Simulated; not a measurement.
**Ta(110) / 6.0 Å vacuum / Mo(110) under bias**

Do two unlike metals across vacuum rectify? Test case: Ta(110) / 6.0 Å vacuum / Mo(110).

Main program and level: unnamed code; plane-wave DFT, PBE, PAW files; density and current solved under bias between two reservoirs (Landauer), atoms on ideal sites; PAW set soft_1.

### 1. The structure

The cell holds 23 atoms: 11 Ta and 12 Mo. Its edges and angles: a = 2.860 Å, b = 2.860 Å, c = 65.579 Å, α = 90.0°, β = 90.0°, γ = 109.5°. It derives from Ta and Mo. Regions: left lead, 11 atoms (11 Ta); right lead, 12 atoms (12 Mo). Vacuum lies along c.

### 2. The bias sweep

The density is solved on a 7×7 mesh with one point along the slab's normal, since vacuum closes the cell; the transmission takes a finer 16×16 mesh, because tunnelling weighs small parts of the zone. The current is taken at 300 K, and the energy step of 0.036 eV resolves that Fermi function; the density is filled with the wider smearing of 0.1 eV, which the coarser mesh needs. The outer part of each lead acts as a reservoir. Both signs of the bias are run because the two electrodes differ.

Input file input.yaml:

```yaml
crystal:
  lattice:
    - [1.65128, -2.3352625713, 0.0]
    - [1.65128, 2.3352625713, 0.0]
    - [0.0, 0.0, 65.578890457]
  atoms:
    - { symbol: Ta, position: [0.0, 0.0, 0.1067416657] }
    - { symbol: Ta, position: [0.5, 0.5, 0.1423516395] }
    - { symbol: Ta, position: [0.0, 0.0, 0.1779616133] }
    - { symbol: Ta, position: [0.5, 0.5, 0.2135715871] }
    - { symbol: Ta, position: [0.0, 0.0, 0.2491815609] }
    - { symbol: Ta, position: [0.5, 0.5, 0.2847915347] }
    - { symbol: Ta, position: [0.0, 0.0, 0.3204015085] }
    - { symbol: Ta, position: [0.5, 0.5, 0.3560114823] }
    - { symbol: Ta, position: [0.0, 0.0, 0.3916214561] }
    - { symbol: Ta, position: [0.5, 0.5, 0.4272314299] }
    - { symbol: Ta, position: [0.0, 0.0, 0.4628414037] }
    - { symbol: Mo, position: [0.0, 0.0, 0.55433426] }
    - { symbol: Mo, position: [0.5, 0.5, 0.5851455395] }
    - { symbol: Mo, position: [0.0, 0.0, 0.615956819] }
    - { symbol: Mo, position: [0.5, 0.5, 0.6467680985] }
    - { symbol: Mo, position: [0.0, 0.0, 0.6775793779] }
    - { symbol: Mo, position: [0.5, 0.5, 0.7083906574] }
    - { symbol: Mo, position: [0.0, 0.0, 0.7392019369] }
    - { symbol: Mo, position: [0.5, 0.5, 0.7700132164] }
    - { symbol: Mo, position: [0.0, 0.0, 0.8008244959] }
    - { symbol: Mo, position: [0.5, 0.5, 0.8316357754] }
    - { symbol: Mo, position: [0.0, 0.0, 0.8624470548] }
    - { symbol: Mo, position: [0.5, 0.5, 0.8932583343] }
kpoints:
  mp_grid: { grid: [7, 7, 1] }
hamiltonian:
  xc: pbe
  pseudopotentials: { kind: paw, paw: { folder: soft_1 } }
scf:
  occupations: { method: fermi_dirac, width: 0.1 }
  max_iter: 80
output:
  current_voltage:
    leads: [[4, 6], [16, 18]]
    bias: [0.3, -0.3, 0.6, -0.6]
    kmesh: [16, 16]
    de: 0.036
    electrode_ends: [10, 11]
  write_potential: true
  write_density: true
  volumetric_format: npy
  elf: true
```

Run with:

```console
$ dft run input.yaml --threads 4 --pin off --max-ram 15360MiB --backend cpu --events-out ev --progress --plain --runs-dir out
```

Numbers of over 12 decimals in the logs are rounded to 6 here.

The log of the run:

```text
Engine: dft, aarch64-unknown-linux-gnu
Pseudopotentials: kind: paw
Pseudopotential: Ta, paw, valence charge 13, recommended cutoff 420 eV (normal), soft_1/Ta.paw
Pseudopotential: Mo, paw, valence charge 14, recommended cutoff 420 eV (normal), soft_1/Mo.paw
Functional definition: PBE
  parameter kappa = 0.804
  parameter beta = 0.066725
  exchange = pbe_x(kappa = kappa, mu = beta*pi^2/3)
  correlation = pbe_c(beta = beta)
Crystal: 23 atoms, lattice volume = 505.767 Å³
Basis set: ecut = 420 eV, 9933 PW (Γ)
Bands: 187, of which v1, the nominal top of the filled ones, is band 156 counted from 1 (155 counted from 0)
Symmetry: 4 space group operations
Space group: Cmm2 (ITA 35), of the structure as read, at distance tolerance 8.0e-5 Å
k-points: 16 of 49
Non-local potential: Ta, projectors of the file, l = 0: 3, l = 1: 2, l = 2: 2, l = 3: 1
Non-local potential: Mo, projectors of the file, l = 0: 3, l = 1: 2, l = 2: 2, l = 3: 1
PAW form: soft (Blöchl's): semilocal exchange-correlation on the pseudo side does not see the compensation charge
PAW one-centre angular grid: Ta, 590 points (default); XC on 64 Gauss nodes
PAW one-centre angular grid: Mo, 590 points (default); XC on 64 Gauss nodes
Initial wavefunctions: pseudopotential atomic-orbital guess
Functional: x = pbe(κ = 0.804, μ = 0.219515), c = pbe(β = 0.066725)
SCF iter   1: F=—  HF=-168750.875666 eV  |F-HF|=—  |Δ(HF+E_count)|=         —  Δρ=8.88e-2  dr2=3.88e3  ethr=3.10e-3  ⟨swp⟩=7.9  Hψ=13201  notcnv=0
preconditioner: auto → LDOS  [metal: Δε(μ)=0.005 eV  Ē_g=4.611 eV  σ=0.100 eV  W_gap=0.01  n_scr=128 (ndim 8)  ℏωp=18.6 eV  f_vac=0.196  D(μ)=11.89/eV (n_scr^D=42)  β→1.0]
SCF iter   2: F=—  HF=-168780.464982 eV  |F-HF|=—  |Δ(HF+E_count)|=    2.96e1  Δρ=1.56e-1  dr2=4.90e4  ethr=3.10e-3  ⟨swp⟩=7.4  Hψ=10175  notcnv=1  defer=21  recentre
SCF iter   3: F=—  HF=-168738.146463 eV  |F-HF|=—  |Δ(HF+E_count)|=    4.23e1  Δρ=5.43e-2  dr2=2.52e3  ethr=3.10e-3  ⟨swp⟩=4.2  Hψ=7527  notcnv=0  defer=1
SCF iter   4: F=—  HF=-168732.235042 eV  |F-HF|=—  |Δ(HF+E_count)|=    5.91e0  Δρ=9.42e-3  dr2=4.07e1  ethr=3.10e-3  ⟨swp⟩=3.3  Hψ=5102  notcnv=0  defer=23
SCF iter   5: F=—  HF=-168732.128301 eV  |F-HF|=—  |Δ(HF+E_count)|=   1.07e-1  Δρ=2.85e-3  dr2=3.99e-1  ethr=3.10e-3  ⟨swp⟩=1.7  Hψ=3256  notcnv=0  defer=23
SCF iter   6: F=—  HF=-168732.096620 eV  |F-HF|=—  |Δ(HF+E_count)|=   3.17e-2  Δρ=1.18e-3  dr2=6.09e-1  ethr=1.28e-4  ⟨swp⟩=2.0  Hψ=4309  notcnv=0  defer=23
SCF iter   7: F=—  HF=-168732.095428 eV  |F-HF|=—  |Δ(HF+E_count)|=   1.19e-3  Δρ=3.73e-4  dr2=5.76e-2  ethr=1.28e-4  ⟨swp⟩=1.1  Hψ=2971  notcnv=0  defer=23
SCF iter   8: F=—  HF=-168732.095341 eV  |F-HF|=—  |Δ(HF+E_count)|=   8.73e-5  Δρ=1.04e-4  dr2=9.58e-4  ethr=1.85e-5  ⟨swp⟩=1.5  Hψ=2994  notcnv=0  defer=23
SCF iter   9: F=—  HF=-168732.095224 eV  |F-HF|=—  |Δ(HF+E_count)|=   1.16e-4  Δρ=2.90e-5  dr2=4.61e-5  ethr=3.08e-7  ⟨swp⟩=2.1  Hψ=5065  notcnv=0  defer=23
SCF iter  10: F=—  HF=-168732.094639 eV  |F-HF|=—  |Δ(HF+E_count)|=   5.85e-4  Δρ=1.06e-5  dr2=1.55e-6  ethr=1.48e-8  ⟨swp⟩=2.1  Hψ=4114  notcnv=0  defer=23
SCF iter  11: F=—  HF=-168732.094641 eV  |F-HF|=—  |Δ(HF+E_count)|=   1.93e-6  Δρ=3.59e-6  dr2=2.14e-7  ethr=4.97e-10  ⟨swp⟩=2.9  Hψ=5239  notcnv=0  defer=19
SCF iter  12: F=-168732.094640 eV  HF=-168732.094640 eV  |F-HF|=4.96e-8  |Δ(HF+E_count)|=   1.45e-6  Δρ=1.66e-6  dr2=6.13e-8  ethr=3.22e-11  ⟨swp⟩=12.0  Hψ=9079  notcnv=0
SCF 1 converged in 12 iterations: F = -168732.094640 eV  dr2 = 6.13e-8
  greatest PAW one-centre occupation: 0.999 electrons in one spin orbital (limit 2), on the Ta atom at site 1 (counted from 0), in its partial waves of l = 0
bias +0 V, iteration  1: dr2 3.84e-1 eV, mean Fermi level 14.0614 eV
bias +0 V, iteration  2: dr2 1.06e-3 eV, mean Fermi level 14.0626 eV
bias +0 V, iteration  3: dr2 9.71e-5 eV, mean Fermi level 14.0627 eV
bias +0 V, iteration  4: dr2 2.28e-5 eV, mean Fermi level 14.0628 eV
bias +0 V, iteration  5: dr2 3.03e-6 eV, mean Fermi level 14.0629 eV
bias +0 V, iteration  6: dr2 1.87e-7 eV, mean Fermi level 14.0630 eV
bias +0 V, iteration  7: dr2 3.14e-8 eV, mean Fermi level 14.0630 eV
bias +0.3 V, iteration  1: dr2 1.95e2 eV, mean Fermi level 14.0451 eV
bias +0.3 V, iteration  2: dr2 1.63e1 eV, mean Fermi level 14.0554 eV
bias +0.3 V, iteration  3: dr2 1.11e-1 eV, mean Fermi level 14.0605 eV
bias +0.3 V, iteration  4: dr2 4.70e-4 eV, mean Fermi level 14.0608 eV
bias +0.3 V, iteration  5: dr2 1.42e-5 eV, mean Fermi level 14.0609 eV
bias +0.3 V, iteration  6: dr2 1.72e-5 eV, mean Fermi level 14.0608 eV
bias +0.3 V, iteration  7: dr2 4.50e-7 eV, mean Fermi level 14.0609 eV
bias +0.3 V, iteration  8: dr2 4.34e-8 eV, mean Fermi level 14.0609 eV
bias -0.3 V, iteration  1: dr2 1.43e-2 eV, mean Fermi level 14.0660 eV
bias -0.3 V, iteration  2: dr2 1.16e-3 eV, mean Fermi level 14.0660 eV
bias -0.3 V, iteration  3: dr2 1.34e-5 eV, mean Fermi level 14.0662 eV
bias -0.3 V, iteration  4: dr2 1.61e-6 eV, mean Fermi level 14.0663 eV
bias -0.3 V, iteration  5: dr2 1.17e-6 eV, mean Fermi level 14.0663 eV
bias -0.3 V, iteration  6: dr2 1.23e-7 eV, mean Fermi level 14.0663 eV
bias -0.3 V, iteration  7: dr2 2.18e-8 eV, mean Fermi level 14.0663 eV
bias +0.6 V, iteration  1: dr2 1.79e-1 eV, mean Fermi level 14.0587 eV
bias +0.6 V, iteration  2: dr2 8.30e-3 eV, mean Fermi level 14.0607 eV
bias +0.6 V, iteration  3: dr2 6.78e-4 eV, mean Fermi level 14.0611 eV
bias +0.6 V, iteration  4: dr2 4.10e-5 eV, mean Fermi level 14.0613 eV
bias +0.6 V, iteration  5: dr2 1.05e-5 eV, mean Fermi level 14.0612 eV
bias +0.6 V, iteration  6: dr2 4.45e-7 eV, mean Fermi level 14.0612 eV
bias +0.6 V, iteration  7: dr2 8.25e-8 eV, mean Fermi level 14.0613 eV
bias -0.6 V, iteration  1: dr2 3.02e-1 eV, mean Fermi level 14.0688 eV
bias -0.6 V, iteration  2: dr2 4.06e-3 eV, mean Fermi level 14.0697 eV
bias -0.6 V, iteration  3: dr2 4.70e-4 eV, mean Fermi level 14.0700 eV
bias -0.6 V, iteration  4: dr2 3.09e-5 eV, mean Fermi level 14.0701 eV
bias -0.6 V, iteration  5: dr2 4.07e-6 eV, mean Fermi level 14.0702 eV
bias -0.6 V, iteration  6: dr2 5.75e-7 eV, mean Fermi level 14.0702 eV
bias -0.6 V, iteration  7: dr2 5.27e-8 eV, mean Fermi level 14.0702 eV
transmission: 309 of 3066 steps passed
transmission: 614 of 3066 steps passed
[...]
transmission: 3066 of 3066 steps passed
WARN: The output density's exchange-correlation potential varies sharply where the density is thin. Do not read a vacuum level from v_tot or v_xc, or from such a field of the output density. On a cell that repeats whose density bears no net charge and no dipole along the vacuum's axis use v_es (v_loc + v_h of the components); under efield.dipole_correction with no amplitude use v_es + v_field, which holds any externa [...]
SCF converged after 12 iterations
Free energy (F): -168732.094640 eV
Harris-Foulkes:  -168732.094640 eV  (|F-HF|=4.96e-8)
Internal energy: -168731.339547 eV  (E = F + TS)
E sigma→0 (E₀):  -168731.717093 eV
Entropy (-TS):   -0.755093 eV (-32.830 meV/atom)
Fermi energy:    14.058265 eV
--- Per-component energies (eV) ---
  E_band       = -3627.601127
  E_kinetic    = 9389.160629
  E_local      = -376357.031979  (includes V_loc(G=0)·N_el)
  E_nonlocal   = 1662.501583
  E_hartree    = 184964.735857
  E_xc         = -5642.632129
  E_vxc        = -5198.598524  (∫ρ·V_xc dr)
  E_paw        = -129894.334664  (= ΣΔE_a)
  E_vpaw       = -3053.071604  (= ΣTr[D̂ρ^β])
  E_aug_tail   = 0.001609  (compensation charges beyond the density's cutoff)
  E_ewald      = 147146.259548
  E_smearing   = -0.755093  (= −TS)
  E_closure    = -0.000000  (closes the sum)
  Σ components = -168732.094640   (vs F -168732.094640, Δ=0.00e0)
--- Band table (eV; the first three rows and the last of 16) ---
  k-point 0: bands = [... 152 lower, 14.1873, 14.2498, 14.3063, 14.3631, 14.3741, 14.5912, 14.6121, 14.6622, ... 27 higher]
  k-point 1: bands = [... 152 lower, 13.9136, 14.0089, 14.0548, 14.0884, 14.1026, 14.1898, 14.2827, 14.3091, ... 27 higher]
  k-point 2: bands = [... 152 lower, 13.5753, 13.6206, 13.6689, 13.7007, 13.7331, 13.7913, 13.8266, 13.8971, ... 27 higher]
  k-point 15: bands = [... 152 lower, 15.1211, 15.1818, 15.2501, 15.3048, 15.3640, 15.4955, 15.5334, 15.6454, ... 27 higher]
--- Current–voltage curve ---
  leads      : [4, 6] from 7.00 to 30.35 and [16, 18] from 36.35 to 58.58 Å, reservoirs outside 21.86 and 44.43
  electrodes : end at 30.35 and 36.35 Å
  density    : 285 bands, filled at a thermal energy of 1.000e-1 eV; current at 300 K
  bias (V)   current (A)   every other point   every other energy   edges, levels   drop (V)   electrons moved   misfit (meV)   iterations
        +0      0.0000e0            0.0000e0             0.0000e0        0.0000e0     +0.000            0.00e0           52.8   7
      +0.3     2.2019e-6           2.1963e-6            2.2112e-6       2.5780e-8     +0.279           3.03e-3           55.8   8
      -0.3    -1.6264e-6          -2.0595e-6           -1.6310e-6       2.7215e-8     -0.282          -3.75e-3           50.0   7
      +0.6     3.7527e-6           3.9575e-6            3.7450e-6       2.5561e-8     +0.562           5.16e-3           61.0   7
      -0.6    -2.5709e-6          -2.8684e-6           -2.5749e-6       1.2391e-7     -0.575          -7.67e-3           45.7   7
  At 0 V the conductance is 7.2233e-6 S, 9.3660e13 S/m².
```

It took 31 min on 4 threads of Arm Neoverse V1, shared host; peak memory 4.5 GiB; 90 min of CPU time.

Numbers from this step:

| Item | Value |
| --- | --- |
| free energy | -168732.0946 eV |
| energy at zero smearing | -168731.7171 eV |
| Fermi energy | 14.06 eV |
| conductance at 0 V | 9.37e13 S/m² |
| conductance at 0 V per cell | 0.09323 G₀ |
| current at 0.3 V | 2.20e-6 A |
| voltage drop at 0.3 V | 0.2793 V |
| current at -0.3 V | -1.63e-6 A |
| voltage drop at -0.3 V | -0.2820 V |
| current at 0.6 V | 3.75e-6 A |
| voltage drop at 0.6 V | 0.5620 V |
| current at -0.6 V | -2.57e-6 A |
| voltage drop at -0.6 V | -0.5751 V |
| cell area | 7.712 Å² |
| I/V at the lowest positive bias, per cell | 0.09473 G₀ |

Cell area 7.712 Å². The current through one cell, I by bias:

```
bias (V)  current through one cell, I (μA)
  -0.600                             -2.57
  -0.300                             -1.63
   0.000                                 0
   0.300                              2.20
   0.600                              3.75
```

Curves for up to five of the biases; the window between the two Fermi levels is ±V/2. Table of transmission per spin, zone mean by energy, zero at the mean Fermi level; read off at these points:

```
energy (eV)     0 V   0.3 V  -0.3 V   0.6 V  -0.6 V
     -0.576       -       -       -  0.0303  0.0387
     -0.504       -       -       -  0.0438  0.0476
     -0.468       -       -       -  0.0396  0.0431
     -0.396       -  0.0370  0.0607  0.0413  0.0466
     -0.360       -  0.0439  0.0574  0.0441  0.0480
     -0.288  0.0608  0.0476  0.0595  0.0388  0.0665
     -0.216  0.0822  0.0608  0.0674  0.0623  0.0611
     -0.180  0.0865  0.0649  0.0708  0.0663  0.0593
     -0.108  0.0954   0.105  0.0718  0.0761  0.0526
     -0.072  0.0881   0.104  0.0749  0.0799  0.0528
      0.000  0.0944  0.0917  0.0736   0.112  0.0499
      0.036  0.0997  0.0952  0.0738   0.106  0.0497
      0.072  0.0949  0.0968  0.0722  0.0905  0.0510
      0.108  0.0907  0.0926  0.0583  0.0844  0.0536
      0.180  0.0762  0.0911  0.0599  0.0902  0.0600
      0.216  0.0673  0.0823  0.0579  0.0876  0.0625
      0.288  0.0625  0.0646  0.0617  0.0845  0.0579
      0.360       -  0.0625  0.0588  0.0733  0.0355
      0.396       -  0.0594  0.0552  0.0705  0.0332
      0.468       -       -       -  0.0733  0.0299
      0.504       -       -       -  0.0552  0.0249
      0.576       -       -       -  0.0496  0.0176
```

The open channels of the leads at 0 V, zone mean by energy, zero at the Fermi level:

```
energy (eV)  channels left  channels right
     -0.288           2.00            1.21
     -0.252           2.16            1.21
     -0.216           2.05            1.23
     -0.180           1.99            1.14
     -0.144           2.00            1.21
     -0.108           2.00            1.22
     -0.072           1.91            1.27
     -0.036           1.86            1.27
      0.000           1.74            1.33
      0.036           1.67            1.42
      0.072           1.63            1.46
      0.108           1.62             1.5
      0.144           1.55            1.49
      0.180           1.52            1.55
      0.216           1.44            1.70
      0.252           1.38            1.80
      0.288           1.40            1.79
```

The Hartree potential energy less that at 0 V, planar mean by z:

```
z (Å)  0.3 V (eV)  -0.3 V (eV)  0.6 V (eV)  -0.6 V (eV)
  0.0     0.00212      0.00189     0.00546       0.0035
  2.5      0.0779      -0.0744       0.158       -0.149
  5.0       0.144       -0.142       0.290       -0.285
  7.5       0.148       -0.147       0.298       -0.293
 10.0       0.148       -0.147       0.299       -0.293
 12.5       0.148       -0.146       0.298       -0.292
 15.0       0.145       -0.144       0.293       -0.289
 17.5       0.141       -0.141       0.286       -0.284
 20.0       0.136       -0.138       0.275       -0.280
 22.5       0.133       -0.134       0.270       -0.274
 25.0       0.137       -0.138       0.273       -0.278
 27.5       0.137       -0.136       0.276       -0.278
 30.0       0.134       -0.136       0.262       -0.266
 32.5      0.0431      -0.0778      0.0441       -0.156
 35.0      -0.124        0.123      -0.246        0.243
 37.5      -0.138        0.137      -0.277        0.274
 40.0      -0.141        0.142      -0.280        0.285
 42.5      -0.146        0.147      -0.290        0.298
 45.0      -0.142        0.145      -0.285        0.295
 47.5      -0.143        0.146      -0.287        0.297
 50.0      -0.148        0.150      -0.294        0.302
 52.5      -0.151        0.152      -0.299        0.305
 55.0      -0.151        0.153      -0.300        0.306
 57.5      -0.152        0.153      -0.301        0.307
 60.0      -0.153        0.154      -0.303        0.308
 62.5     -0.0914       0.0954      -0.182        0.191
 65.0     -0.0155       0.0195     -0.0299       0.0389
```

Electrostatic potential energy in the ca plane at fractional y = 0.000, with atoms of Ta and Mo within 0.2 Å of it. With pseudopotentials it is smooth inside the atoms' cores, unlike the true potential.

Ten even steps from '0' (-55 eV) to '9' (19 eV), each cell a mean:
```
20147999999841015899999999986200279999972001
43468999999874347899999999998533589999985325
77789999999987778999999999999877899999998778
98899999999999889999999999999999999999999889
88899999999998889999999999999888899999998888
65679999999976567999999999998655789999987556
31258999999852135899999999997311379999973103
10147999999841014799999999986100169999962001
```
Columns run along c (16.0 Å, from fractional 0.39 to 0.63 of the cell; values clipped at the 3rd and 97th percentile), rows up along a (2.9 Å). Atoms in or near the plane, at fractional coordinates: Ta at (0.39, 0.00), Ta at (0.46, 0.00), Mo at (0.55, 0.00), Mo at (0.62, 0.00).

Valence density in the ca plane at fractional y = 0.000, with atoms of Ta and Mo within 0.2 Å of it. It is the smooth field of the valence electrons, not physical close to the nuclei.

Values in e/Å³, 5 rows by 16 columns, each cell a mean:
```
3.9 1.2 0.2 0.3 1.7 3.6 0.3 0.0 0.0 0.0 1.8 4.5 0.5 0.3 1.7 4.7
0.8 0.3 0.3 0.3 0.4 0.8 0.1 0.0 0.0 0.0 0.4 0.8 0.3 0.3 0.4 0.8
0.3 0.3 0.3 0.3 0.3 0.3 0.1 0.0 0.0 0.0 0.2 0.3 0.3 0.3 0.3 0.3
1.7 0.5 0.3 0.3 0.7 1.6 0.1 0.0 0.0 0.0 0.7 1.7 0.3 0.3 0.7 1.8
4.3 1.5 0.2 0.3 2.1 4.0 0.3 0.0 0.0 0.0 2.3 5.5 0.5 0.3 2.1 5.7
```
Columns run along c (16.0 Å, from fractional 0.39 to 0.63 of the cell), rows up along a (2.9 Å). Atoms in or near the plane, at fractional coordinates: Ta at (0.39, 0.00), Ta at (0.46, 0.00), Mo at (0.55, 0.00), Mo at (0.62, 0.00).

ELF in the ca plane at fractional y = 0.000, with atoms of Ta and Mo within 0.2 Å of it. It is the smooth field of the valence electrons, not physical close to the nuclei.

Ten even steps from '0' (0.01) to '9' (0.72), each cell a mean:
```
95883565566388598211000000015988844555448889
89953554456348994111100000113699635434435896
34335654456534542233100001223344345434543443
43457754446654444554200002355543455434664334
33346754456643433443200001344443355434553333
57633654456436863222100001112576435434534664
99973564466369997211100000014899834544437998
81693465576387179311000000016967944555449769
```
Columns run along c (16.0 Å, from fractional 0.39 to 0.63 of the cell), rows up along a (2.9 Å). Atoms in or near the plane, at fractional coordinates: Ta at (0.39, 0.00), Ta at (0.46, 0.00), Mo at (0.55, 0.00), Mo at (0.62, 0.00).

The biased cycles converged, and the potential of a lead differs from one period to the next by at most 61 meV, more than the few hundredths of an eV wanted.

By hand: at 0.6 V the transmission averages 0.0804 per spin between −V/2 and V/2, so I ≈ G0 T V = 7.748×10⁻⁵ S × 0.0804 × 0.6 V = 3.7e-6 A, against 3.8e-6 A from the program's sum.

### 3. Differences of the sweep

This step: plane-wave DFT, PBE, PAW files; density and current solved under bias between two reservoirs (Landauer), differences of the sweep; PAW set soft_1.

Table of dI/dV by differences by bias:

```
bias (V)  dI/dV by differences (G0 a cell)
  -0.450                            0.0406
  -0.150                            0.0700
   0.150                            0.0947
   0.450                            0.0667
```

Rectification, by row:

```
|V| (V)  I(+V) / |I(-V)|
    0.3            1.354
    0.6             1.46
```

### 4. Outcome

| Property | Result |
| --- | --- |
| conductance at 0 V | 9.4e13 S/m² |
| current density at -0.6 V | -3.33e13 A/m² |
| current density at -0.3 V | -2.11e13 A/m² |
| current density at 0.3 V | 2.85e13 A/m² |
| current density at 0.6 V | 4.87e13 A/m² |
| voltage drop at 0.6 V | 0.562 V |

In words: The junction passes 4.9e13 A/m² at 0.6 V and has a conductance of 9.4e13 S/m² at 0 V. With 0.093 G0 per surface cell the junction lies between tunnelling and contact. 93.7 % of the bias falls between the cuts in the two leads at 0.6 V, the rest at the reservoirs. From 0.3 to 0.6 V in size, I/V changes by a factor of 0.85 on the positive branch (near linear) and 0.79 on the negative one (sublinear). At ±0.6 V the current is 1.5 times larger when the lower lead has the higher Fermi level, and the half mesh gives the same sense (1.4). The leads' potential fails to repeat by up to 61 meV, more than the few hundredths of an eV wanted. On every other k-point the current differs by up to 27 % (at -0.3 V), so the mesh isn't converged. Spin-orbit coupling is left out, which matters for Ta. Mo(110) is stretched by 4.9 % in plane to fit Ta(110), at its own atomic volume.

[Logs are printed without paths, hosts, clocks, repeated set-up lines and the standing remarks that a program may print on its own settings, such as how far it seeks lower states.]

[Hosts, paths, dates, database ids (printed as entryN), source tags and the programs' standing remarks are cut or masked in the printed files.]
